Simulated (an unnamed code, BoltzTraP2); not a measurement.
# Band extrema and thermoelectric coefficients of LiAgH2 (invented, CuAu-ordered zincblende type), part 2 of 4

Aim: where do the bands of LiAgH2 (invented, CuAu-ordered zincblende type) have their extrema, how heavy are electrons and holes, and what Seebeck coefficient follows?

unnamed code; DFT LDA, scalar-relativistic, plane waves, PAW.

So far, gap on the ground-state mesh (eV): step 2 (a first look on a coarse mesh) 0.964; step 3 (relaxing cell and atoms, k-mesh 10×10×6, smearing width 0.02 eV) 0.828. The relaxed cell has a = 3.005, c = 4.263 Å (conventional setting).

### Step 5. Tight relaxation

The runs that follow take small differences, which need a base closer to rest than an ordinary relaxation gives.

The input, input.yaml:

```yaml
crystal:
  lattice:
    - [3.0047806582, 0.0, 0.0]
    - [0.0, 3.0047806582, 0.0]
    - [0.0, 0.0, 4.2632979333]
  atoms:
    - { symbol: Li, position: [0.0, 0.0, 0.0] }
    - { symbol: Ag, position: [0.5, 0.5, 0.5] }
    - { symbol: H, position: [0.0, 0.5, 0.2472738503] }
    - { symbol: H, position: [0.5, 0.0, 0.7527261497] }
kpoints:
  mp_grid: { grid: [10, 10, 6] }
hamiltonian:
  xc: lda
scf:
  occupations: { method: fixed }
output:
  forces: true
  stress: true
  eigenvalues: true
  write_density: true
  write_potential: true
  elf: true
  volumetric_format: npy
relax:
  adjacent_minimum: "off"
  f_tol: 0.001
  max_steps: 60
  cell: { stress_tol: 0.01 }
```

The run is started by

```bash
> dft run input.yaml --threads 2 --pin off --max-ram 5120MiB --backend cpu --events-out ev --progress --plain --runs-dir out
```

Numbers of over 12 decimals in the logs are rounded to 6 here.

The program printed:

```text
[...]
Crystal: 4 atoms, lattice volume = 38.492 Å³
Basis set: ecut = 420 eV, 727 PW (Γ)
Bands: 16, of which v1, the nominal top of the filled ones, is band 12 counted from 1 (11 counted from 0)
Symmetry: 8 space group operations
[...]
k-points: 84 of 600 (time reversal used)
[...]
SCF iter   1: F=—  HF=-7691.709207 eV  |F-HF|=—  |Δ(HF+E_count)|=         —  Δρ=1.33e-2  dr2=4.78e-2  ethr=1.77e-3  ⟨swp⟩=3.8  Hψ=5059  notcnv=0  defer=135
[...]
SCF iter   6: F=-7691.689431 eV  HF=-7691.689431 eV  |F-HF|=5.86e-10  |Δ(HF+E_count)|=   8.54e-8  Δρ=6.77e-6  dr2=9.27e-9  ethr=4.17e-10  ⟨swp⟩=9.1  Hψ=8696  notcnv=0
SCF 1 converged in 6 iterations: F = -7691.689431 eV  dr2 = 9.27e-9
[...]
relax step   1: F+E_penalty+E_count = -7691.68943139 eV  Δ(F+E_penalty+E_count) = +0.000e0 eV  max|allowed force component| = 4.478e-4 eV/Å  Δτ_max = 0.0000 Å  P = +0.006 GPa  Ω = 38.492 Å³  (6 SCF iters, dr2 threshold 1.00e-7 eV, accepted)
Crystal: 4 atoms, lattice volume = 38.496 Å³
[...]
SCF iter   4: F=-7691.689430 eV  HF=-7691.689430 eV  |F-HF|=4.00e-11  |Δ(HF+E_count)|=  5.80e-10  Δρ=9.98e-7  dr2=2.04e-10  ethr=5.12e-12  ⟨swp⟩=5.3  Hψ=8029  notcnv=0
SCF 2 converged in 4 iterations: F = -7691.689430 eV  dr2 = 2.04e-10
relax step   2: F+E_penalty+E_count = -7691.68943043 eV  Δ(F+E_penalty+E_count) = +9.573e-7 eV  max|allowed force component| = 1.820e-4 eV/Å  Δτ_max = 0.0000 Å  P = +0.000 GPa  Ω = 38.496 Å³  energy of the carried Pulay correction = -2.132e-6 eV  (4 SCF iters, dr2 threshold 1.23e-9 eV, accepted)
[...]
SCF iter   6: F=-7691.689431 eV  HF=-7691.689431 eV  |F-HF|=1.82e-12  |Δ(HF+E_count)|=  1.82e-12  Δρ=1.05e-8  dr2=1.69e-14  ethr=1.00e-12  ⟨swp⟩=5.1  Hψ=5915  notcnv=0
SCF 3 converged in 6 iterations: F = -7691.689431 eV  dr2 = 1.69e-14
relax step   3: F+E_penalty+E_count = -7691.68943066 eV  Δ(F+E_penalty+E_count) = -2.285e-7 eV  max|allowed force component| = 1.076e-4 eV/Å  Δτ_max = 0.0000 Å  P = +0.000 GPa  Ω = 38.496 Å³  energy of the carried Pulay correction = -2.375e-6 eV  (6 SCF iters, accepted)
[...]
SCF iter   4: F=-7691.689430 eV  HF=-7691.689430 eV  |F-HF|=4.55e-12  |Δ(HF+E_count)|=  9.09e-12  Δρ=4.79e-8  dr2=4.77e-13  ethr=1.00e-12  ⟨swp⟩=7.8  Hψ=7119  notcnv=0
SCF 4 converged in 4 iterations: F = -7691.689430 eV  dr2 = 4.77e-13
relax step   4: F+E_penalty+E_count = -7691.68943010 eV  Δ(F+E_penalty+E_count) = +5.591e-7 eV  max|allowed force component| = 1.087e-4 eV/Å  Δτ_max = 0.0000 Å  P = +0.000 GPa  Ω = 38.496 Å³  stress off target by 4.26e-4 GPa  SCF on the basis re-selected at this cell (its energy is not comparable with the rows above)  (4 SCF iters)
[...]
SCF converged after 4 iterations
Free energy (F): -7691.689430 eV
[...]
Internal energy: -7691.689430 eV  (E = F + TS)
E sigma→0 (E₀):  -7691.689430 eV
Fermi energy:    7.739731 eV
[...]
--- Forces (eV/Å), atoms counted from 1 ---
  atom   1  Li     0.00000000    -0.00000000     0.00000000
  atom   2  Ag     0.00000000    -0.00000000     0.00000000
  atom   3  H     -0.00000000     0.00000000    -0.00010870
  atom   4  H     -0.00000000     0.00000000     0.00010870
  max |Σ_I F_I| component: 7.50e-16 eV/Å
--- Stress (GPa, compression-positive) ---
        0.000266      -0.000000       0.000000
       -0.000000       0.000266       0.000000
        0.000000       0.000000       0.000426
  P = ⅓ Tr σ = 0.0003 GPa (0.003 kbar)
--- Band table (eV; the first three rows and the last of 84) ---
  k-point 0: bands = [... 8 lower, 4.0889, 4.0889, 4.6071, 5.9501, 13.3022, 16.6039, 16.6039, 17.0790]
  k-point 1: bands = [... 8 lower, 4.0744, 4.0744, 4.6075, 5.4907, 13.7675, 16.5917, 16.9126, 16.9126]
  k-point 2: bands = [... 8 lower, 4.0458, 4.0458, 4.5733, 4.6084, 14.2613, 16.8401, 17.8021, 17.8021]
  k-point 83: bands = [... 8 lower, 4.2947, 5.0277, 7.4796, 7.4796, 12.4201, 12.4201, 12.5652, 13.6506]
--- Relaxed structure (3 steps of the walk, 3 accepted, 1 SCFs on fresh bases) ---
[...]
cell:  # Å, volume = 38.4960 Å³
    - [3.004091, 0.0, 0]
    - [0.0, 3.004091, 0.0]
    - [0, 0.0, 4.265685]
  atoms:
    - { symbol: Li, position: [0, 0.0, 0] }
    - { symbol: Ag, position: [0.5, 0.5, 0.5] }
    - { symbol: H, position: [0, 0.5, 0.247258] }
    - { symbol: H, position: [0.5, 0.0, 0.752742] }
```

The job ended after 9 s (2 threads of Arm Neoverse V2, shared host; peak memory 0.36 GiB; 18 s of CPU time).

Little changed from the start: no atom moved by 0.005 Å and no cell edge by 0.1 %.

This step gave:

* pressure: 3.19e-4 GPa
* volume per atom: 9.624 Å³
* gap on the ground-state mesh: 0.8282 eV
* direct gap on the ground-state mesh: 2.594 eV

ELF in the ac plane at fractional y = 0.000, with atoms of Li and H within 0.2 Å of it. It is the smooth field of the valence electrons, not physical close to the nuclei.

Values in units of 1e-1, 19 rows by 16 columns, each cell a mean:
```
 9.5  9.7  6.8  1.3  0.3  2.2  6.3  8.2  8.5  8.2  6.3  2.2  0.3  1.3  6.8  9.7
 7.0  5.8  2.1  0.4  1.5  6.0  9.2  9.6  9.8  9.6  9.2  6.0  1.5  0.4  2.1  5.8
 1.4  0.8  0.4  1.1  5.0  9.0  9.8 10.0  9.9 10.0  9.8  9.0  5.0  1.1  0.4  0.8
 0.2  0.4  1.0  3.8  8.0  9.6  9.9 10.0 10.0 10.0  9.9  9.6  8.0  3.8  1.0  0.4
 0.5  0.8  2.1  5.3  8.3  9.5  9.9 10.0 10.0 10.0  9.9  9.5  8.3  5.3  2.1  0.8
 0.7  1.0  2.2  4.6  7.0  8.6  9.4  9.7  9.8  9.7  9.4  8.6  7.0  4.6  2.2  1.0
 0.7  0.9  1.7  3.0  4.7  6.2  7.4  8.1  8.3  8.1  7.4  6.2  4.7  3.0  1.7  0.9
 0.7  0.8  1.3  1.9  2.7  3.5  4.2  4.7  4.9  4.7  4.2  3.5  2.7  1.9  1.3  0.8
 0.6  0.7  1.0  1.4  1.8  2.2  2.5  2.7  2.7  2.7  2.5  2.2  1.8  1.4  1.0  0.7
 0.6  0.7  0.9  1.2  1.5  1.7  1.9  1.9  2.0  1.9  1.9  1.7  1.5  1.2  0.9  0.7
 0.7  0.7  0.9  1.1  1.3  1.5  1.7  1.7  1.8  1.7  1.7  1.5  1.3  1.1  0.9  0.7
 0.7  0.8  0.9  1.1  1.3  1.5  1.6  1.7  1.7  1.7  1.6  1.5  1.3  1.1  0.9  0.8
 0.8  0.8  0.8  1.0  1.2  1.4  1.5  1.6  1.6  1.6  1.5  1.4  1.2  1.0  0.8  0.8
 0.5  0.6  0.7  0.8  1.0  1.2  1.4  1.5  1.5  1.5  1.4  1.2  1.0  0.8  0.7  0.6
 0.2  0.3  0.3  0.5  0.7  0.9  1.1  1.2  1.3  1.2  1.1  0.9  0.7  0.5  0.3  0.3
 1.1  0.8  0.3  0.2  0.3  0.6  0.8  0.9  1.0  0.9  0.8  0.6  0.3  0.2  0.3  0.8
 6.1  5.3  2.4  0.3  0.2  0.3  0.6  0.8  0.9  0.8  0.6  0.3  0.2  0.3  2.4  5.3
 9.4  9.3  7.1  1.6  0.1  0.3  0.8  1.4  1.6  1.4  0.8  0.3  0.1  1.6  7.1  9.3
 9.9  9.7  8.8  2.8  0.0  0.6  2.1  4.0  4.3  4.0  2.1  0.6  0.0  2.8  8.8  9.7
```
Columns run along a (3.0 Å), rows up along c (4.3 Å). Atoms in or near the plane, at fractional coordinates: Li at (0.00, 0.00), H at (0.50, 0.75).

Valence density in the ac plane at fractional y = 0.000, with atoms of Li and H within 0.2 Å of it. It is the smooth field of the valence electrons, not physical close to the nuclei.

Values in e/Å³, 19 rows by 16 columns, each cell a mean:
```
6.4 4.8 1.9 0.3 0.1 0.1 0.1 0.2 0.2 0.2 0.1 0.1 0.1 0.3 1.9 4.8
2.1 1.5 0.5 0.2 0.1 0.2 0.2 0.3 0.3 0.3 0.2 0.2 0.1 0.2 0.5 1.5
0.3 0.2 0.1 0.1 0.2 0.3 0.4 0.6 0.7 0.6 0.4 0.3 0.2 0.1 0.1 0.2
0.1 0.1 0.1 0.1 0.2 0.3 0.6 1.0 1.3 1.0 0.6 0.3 0.2 0.1 0.1 0.1
0.1 0.1 0.1 0.1 0.2 0.4 0.7 1.2 1.6 1.2 0.7 0.4 0.2 0.1 0.1 0.1
0.1 0.1 0.1 0.1 0.2 0.3 0.6 0.9 1.1 0.9 0.6 0.3 0.2 0.1 0.1 0.1
0.1 0.1 0.1 0.1 0.2 0.3 0.4 0.5 0.5 0.5 0.4 0.3 0.2 0.1 0.1 0.1
0.1 0.1 0.1 0.1 0.1 0.2 0.3 0.3 0.3 0.3 0.3 0.2 0.1 0.1 0.1 0.1
0.1 0.1 0.1 0.1 0.1 0.2 0.2 0.2 0.3 0.2 0.2 0.2 0.1 0.1 0.1 0.1
0.1 0.1 0.1 0.1 0.1 0.1 0.2 0.2 0.2 0.2 0.2 0.1 0.1 0.1 0.1 0.1
0.1 0.1 0.1 0.1 0.1 0.1 0.1 0.2 0.2 0.2 0.1 0.1 0.1 0.1 0.1 0.1
0.1 0.1 0.1 0.1 0.1 0.1 0.1 0.1 0.1 0.1 0.1 0.1 0.1 0.1 0.1 0.1
0.1 0.1 0.1 0.1 0.1 0.1 0.1 0.1 0.1 0.1 0.1 0.1 0.1 0.1 0.1 0.1
0.1 0.1 0.1 0.1 0.1 0.1 0.1 0.1 0.1 0.1 0.1 0.1 0.1 0.1 0.1 0.1
0.1 0.1 0.1 0.1 0.1 0.1 0.1 0.1 0.1 0.1 0.1 0.1 0.1 0.1 0.1 0.1
0.2 0.2 0.1 0.1 0.1 0.1 0.1 0.1 0.1 0.1 0.1 0.1 0.1 0.1 0.1 0.2
1.7 1.3 0.4 0.1 0.1 0.0 0.1 0.0 0.1 0.0 0.1 0.0 0.1 0.1 0.4 1.3
5.8 4.3 1.7 0.3 0.1 0.1 0.1 0.1 0.1 0.1 0.1 0.1 0.1 0.3 1.7 4.3
9.1 6.9 2.8 0.5 0.1 0.1 0.1 0.1 0.1 0.1 0.1 0.1 0.1 0.5 2.8 6.9
```
Columns run along a (3.0 Å), rows up along c (4.3 Å). Atoms in or near the plane, at fractional coordinates: Li at (0.00, 0.00), H at (0.50, 0.75).

Electrostatic potential energy in the ac plane at fractional y = 0.000, with atoms of Li and H within 0.2 Å of it. With pseudopotentials it is smooth inside the atoms' cores, unlike the true potential.

Ten even steps from '0' (-27 eV) to '9' (12 eV):
```
0025789999987520
2246889999988642
4568888878888865
7888887313788888
8999985000589999
9999985000589999
9999997323799999
9999998878899999
9999999898999999
9999999999999999
9999999999999999
9999999999999999
9999999999999999
9999999999999999
9999999999999999
9999999999999999
8899999999999998
7888999999999888
4568899999998865
2246889999988642
0025789999987520
0014789999987410
```
Columns run along a (3.0 Å; values clipped at the 3rd and 97th percentile), rows up along c (4.3 Å). Atoms in or near the plane, at fractional coordinates: Li at (0.00, 0.00), H at (0.50, 0.75).

### Step 6. Band mesh and path

A mesh of 18×18×14 points at fixed density shows where the extrema lie and feeds the interpolation.

The input, input.yaml:

```yaml
crystal:
  lattice:
    - [3.0040914989, 0.0, 0.0]
    - [0.0, 3.0040914989, 0.0]
    - [0.0, 0.0, 4.2656850967]
  atoms:
    - { symbol: Li, position: [0.0, 0.0, 0.0] }
    - { symbol: Ag, position: [0.5, 0.5, 0.5] }
    - { symbol: H, position: [0.0, 0.5, 0.2472578721] }
    - { symbol: H, position: [0.5, 0.0, 0.7527421279] }
kpoints:
  mp_grid: { grid: [10, 10, 6] }
  band_path:
    path:
      - [[0.0, 0.0, 0.0], [0.0, 0.5, 0.0], [0.5, 0.5, 0.0], [0.0, 0.0, 0.0], [0.0, 0.0, 0.5], [0.0, 0.5, 0.5], [0.5, 0.5, 0.5], [0.0, 0.0, 0.5]]
      - [[0.0, 0.5, 0.0], [0.0, 0.5, 0.5]]
      - [[0.5, 0.5, 0.0], [0.5, 0.5, 0.5]]
    npoints: 8
hamiltonian:
  xc: lda
scf:
  occupations: { method: gaussian, width: 0.01 }
  n_extra_bands: 10
output:
  eigenvalues: true
  boltztrap: { nscf_kmesh: [18, 18, 14] }
checkpoint:
  read: start.run
  write: ck
  compress: false
  write_wavefunctions: false
  write_every: 100000
```

The program printed:

```text
[...]
Crystal: 4 atoms, lattice volume = 38.496 Å³
Basis set: ecut = 420 eV, 727 PW (Γ)
Bands: 22, of which v1, the nominal top of the filled ones, is band 12 counted from 1 (11 counted from 0)
Symmetry: 8 space group operations
[...]
k-points: 84 of 600 (time reversal used)
[...]
SCF iter   1: F=—  HF=-7691.689430 eV  |F-HF|=—  |Δ(HF+E_count)|=         —  Δρ=1.45e-7  dr2=6.56e-12  ethr=5.77e-9  ⟨swp⟩=3.4  Hψ=13254  notcnv=0
eigensolver tolerance schedule: the retry pair's looser diagonalisation over-reported the residual by 210891.64 of it (diagonalisation noise at 0.65 of the residual, at the tolerance the schedule requests for it); recorded, not acted on — ethr = c·dr2/N_el stays at c = 1.0e-1
[...]
SCF iter   2: F=-7691.689430 eV  HF=-7691.689430 eV  |F-HF|=1.82e-12  |Δ(HF+E_count)|=   1.61e-8  Δρ=1.09e-7  dr2=3.61e-12  ethr=1.00e-12  ⟨swp⟩=4.1  Hψ=4803  notcnv=0
SCF 1 converged in 2 iterations: F = -7691.689430 eV  dr2 = 3.61e-12
[...]
NSCF: frozen V_eff on 75 k-points
[...]
SCF converged after 2 iterations
Free energy (F): -7691.689430 eV
[...]
Internal energy: -7691.689430 eV  (E = F + TS)
E sigma→0 (E₀):  -7691.689430 eV
Fermi energy:    8.153883 eV
[...]
--- Band table (eV; the first three rows and the last of 84) ---
  k-point 0: bands = [... 8 lower, 4.0889, 4.0889, 4.6071, 5.9501, 13.3022, 16.6039, 16.6039, 17.0790, ... 6 higher]
  k-point 1: bands = [... 8 lower, 4.0744, 4.0744, 4.6075, 5.4907, 13.7675, 16.5917, 16.9126, 16.9126, ... 6 higher]
  k-point 2: bands = [... 8 lower, 4.0458, 4.0458, 4.5733, 4.6084, 14.2613, 16.8401, 17.8021, 17.8021, ... 6 higher]
  k-point 83: bands = [... 8 lower, 4.2947, 5.0277, 7.4796, 7.4796, 12.4201, 12.4201, 12.5652, 13.6506, ... 6 higher]
```

Elapsed: 13 s, on 2 threads; peak memory 0.41 GiB.

Electronic bands along the path, in eV, zero at the Fermi level of the run; v1 is the highest filled band, c1 the lowest empty one:

```
    point     v4     v3     v2     v1    c1    c2     c3
        Γ  -4.07  -4.07  -3.55  -2.20  5.15  8.45   8.45
  halfway  -4.54  -4.02  -3.87  -0.97  3.55  5.60   7.98
        X  -4.17  -3.97  -2.93  -2.07  2.97  4.98   7.50
  halfway  -4.44  -4.26  -2.27  -1.89  4.40  5.69   7.37
        M  -4.17  -3.13  -1.88  -1.88  3.43  6.84   7.49
  halfway  -4.54  -4.49  -4.01  -0.33  4.15  5.52   6.39
        Γ  -4.07  -4.07  -3.55  -2.20  5.15  8.45   8.45
  halfway  -4.09  -4.09  -3.55  -3.11  5.94  8.45   9.14
        Z  -4.25  -4.12  -4.12  -3.54  6.15  9.05  10.74
  halfway  -4.36  -4.06  -3.86  -2.94  4.23  4.79  10.34
        R  -4.16  -4.00  -2.56  -2.39  0.41  3.00  11.82
  halfway  -4.36  -3.90  -1.44  -1.42  1.24  3.33   8.23
        A  -3.86  -3.13  -0.67  -0.67  4.27  4.27   4.41
  halfway  -4.59  -4.19  -3.65  -1.82  3.96  4.53   7.26
        Z  -4.25  -4.12  -4.12  -3.54  6.15  9.05  10.74
jump to X  -4.17  -3.97  -2.93  -2.07  2.97  4.98   7.50
  halfway  -4.16  -3.99  -2.67  -2.23  1.43  3.78   9.90
        R  -4.16  -4.00  -2.56  -2.39  0.41  3.00  11.82
jump to M  -4.17  -3.13  -1.88  -1.88  3.43  6.84   7.49
  halfway  -4.02  -3.13  -1.33  -1.33  3.71  5.72   5.72
        A  -3.86  -3.13  -0.67  -0.67  4.27  4.27   4.41
```

The electronic bands as a text plot (rows in eV, shown from -5.4 to 4.4 only):

```
    4.2 |                ++                   ++                +
    3.8 |        +  + +               +      +  + ++      +   ++
    3.4 |   +   +    +                 +   ++ + +++        + +
    2.9 |     ++                      + +++      +      +   +
    2.5 |    +                               +           +
    2.1 |
    1.7 |                              +
    1.3 |                                   +             +
    0.9 |                               +  +
    0.5 |                                ++                ++
    0.1 |
   -0.3 |               ***
   -0.7 |                  *                 *****              *
   -1.1 |  ***         *    *                   * *            *
   -1.5 | *   *       *                    **                **
   -2.0 |*     *******       *            **     * *    **
   -2.4 |        **   *       **       ***          *     ***
   -2.8 |      **      *              *           *     ***
   -3.2 |     *     **          *    *  *     ***    **      ****
   -3.6 |***          * *   ********** *     *     * ***
   -4.0 |********  *** * ****************************************
   -4.4 | ***   ****  *******      **********     ******  ***
   -4.8 | *********     *****   *** **     **     * *** **
   -5.2 |*         *****     ***             *****           ****
         Γ     X     M        Γ   Z      R     A       Z|X R|M  A
```

The path shows an indirect gap of 0.74 eV (valence top between M and Γ, conduction bottom at R). The least direct gap is 2.59 eV.

### Step 7. Locating the extrema

An extremum need not lie on a mesh point. Small steps around each candidate give slope and curvature, and a Newton step moves towards the true extremum.

input.yaml, the sections that differ from step 6:

```yaml
kpoints:
  mp_grid: { grid: [10, 10, 6] }
output:
  eigenvalues: true
  eigenstates:
    kpoints:
      - [0.277777778, 0.277777778, 0.0]
      - [0.302929419, 0.277777778, 0.0]
      - [0.277777778, 0.302929419, 0.0]
      - [0.277777778, 0.277777778, 0.035714286]
      - [0.295562674, 0.295562674, 0.0]
      - [0.295562674, 0.259992882, 0.0]
      - [0.295562674, 0.277777778, 0.025253814]
      - [0.295562674, 0.277777778, -0.025253814]
      [... 30 more points cut here ...]
# crystal, hamiltonian, scf, checkpoint: as in step 6
```

The program printed:

```text
[...]
Crystal: 4 atoms, lattice volume = 38.496 Å³
Basis set: ecut = 420 eV, 727 PW (Γ)
Bands: 22, of which v1, the nominal top of the filled ones, is band 12 counted from 1 (11 counted from 0)
Symmetry: 8 space group operations
[...]
k-points: 84 of 600 (time reversal used)
[...]
SCF iter   2: F=-7691.689430 eV  HF=-7691.689430 eV  |F-HF|=1.82e-12  |Δ(HF+E_count)|=   1.61e-8  Δρ=1.09e-7  dr2=3.61e-12  ethr=1.00e-12  ⟨swp⟩=4.1  Hψ=4803  notcnv=0
SCF 1 converged in 2 iterations: F = -7691.689430 eV  dr2 = 3.61e-12
[...]
SCF converged after 2 iterations
Free energy (F): -7691.689430 eV
[...]
Internal energy: -7691.689430 eV  (E = F + TS)
E sigma→0 (E₀):  -7691.689430 eV
Fermi energy:    8.153883 eV
[...]
--- Band table (eV; the first three rows and the last of 84) ---
  k-point 0: bands = [... 8 lower, 4.0889, 4.0889, 4.6071, 5.9501, 13.3022, 16.6039, 16.6039, 17.0790, ... 6 higher]
  k-point 1: bands = [... 8 lower, 4.0744, 4.0744, 4.6075, 5.4907, 13.7675, 16.5917, 16.9126, 16.9126, ... 6 higher]
  k-point 2: bands = [... 8 lower, 4.0458, 4.0458, 4.5733, 4.6084, 14.2613, 16.8401, 17.8021, 17.8021, ... 6 higher]
  k-point 83: bands = [... 8 lower, 4.2947, 5.0277, 7.4796, 7.4796, 12.4201, 12.4201, 12.5652, 13.6506, ... 6 higher]
```

Wall time 3.1 s (2 threads); peak memory 0.35 GiB; 5.9 s of CPU time.

### Step 8. Search between mesh points

input.yaml, the sections that differ from step 7:

```yaml
output:
  eigenvalues: true
  eigenstates:
    kpoints:
      - [0.261715077, 0.261715077, 0.0]
      - [0.270098957, 0.261715077, 0.0]
      - [0.261715077, 0.270098957, 0.0]
      - [0.261715077, 0.261715077, 0.011904762]
      - [0.267643376, 0.267643376, 0.0]
      - [0.267643376, 0.255786778, 0.0]
      - [0.267643376, 0.261715077, 0.008417938]
      - [0.267643376, 0.261715077, -0.008417938]
      [... 30 more points cut here ...]
# crystal, kpoints, hamiltonian, scf, checkpoint: as in step 7
```

The program printed:

```text
[...]
Crystal: 4 atoms, lattice volume = 38.496 Å³
Basis set: ecut = 420 eV, 727 PW (Γ)
Bands: 22, of which v1, the nominal top of the filled ones, is band 12 counted from 1 (11 counted from 0)
Symmetry: 8 space group operations
[...]
k-points: 84 of 600 (time reversal used)
[...]
--- Band table (eV; the first three rows and the last of 84) ---
  k-point 0: bands = [... 8 lower, 4.0889, 4.0889, 4.6071, 5.9501, 13.3022, 16.6039, 16.6039, 17.0790, ... 6 higher]
  k-point 1: bands = [... 8 lower, 4.0744, 4.0744, 4.6075, 5.4907, 13.7675, 16.5917, 16.9126, 16.9126, ... 6 higher]
  k-point 2: bands = [... 8 lower, 4.0458, 4.0458, 4.5733, 4.6084, 14.2613, 16.8401, 17.8021, 17.8021, ... 6 higher]
  k-point 83: bands = [... 8 lower, 4.2947, 5.0277, 7.4796, 7.4796, 12.4201, 12.4201, 12.5652, 13.6506, ... 6 higher]
[key lines of the parts left out:]
SCF converged after 2 iterations
Free energy (F): -7691.689430 eV
Fermi energy:    8.153883 eV
```

It took 3.1 s on 2 threads; peak memory 0.35 GiB.

[end of part 2 of 4]

[Launcher and loader lines and one remark on files are left out of these logs.]

[Logs are printed without paths, hosts, clocks, repeated set-up lines and the standing remarks that a program may print on its own settings, such as how far it seeks lower states.]

[Hosts, paths, dates, database ids (printed as entryN), source tags and the programs' standing remarks are cut or masked in the printed files.]
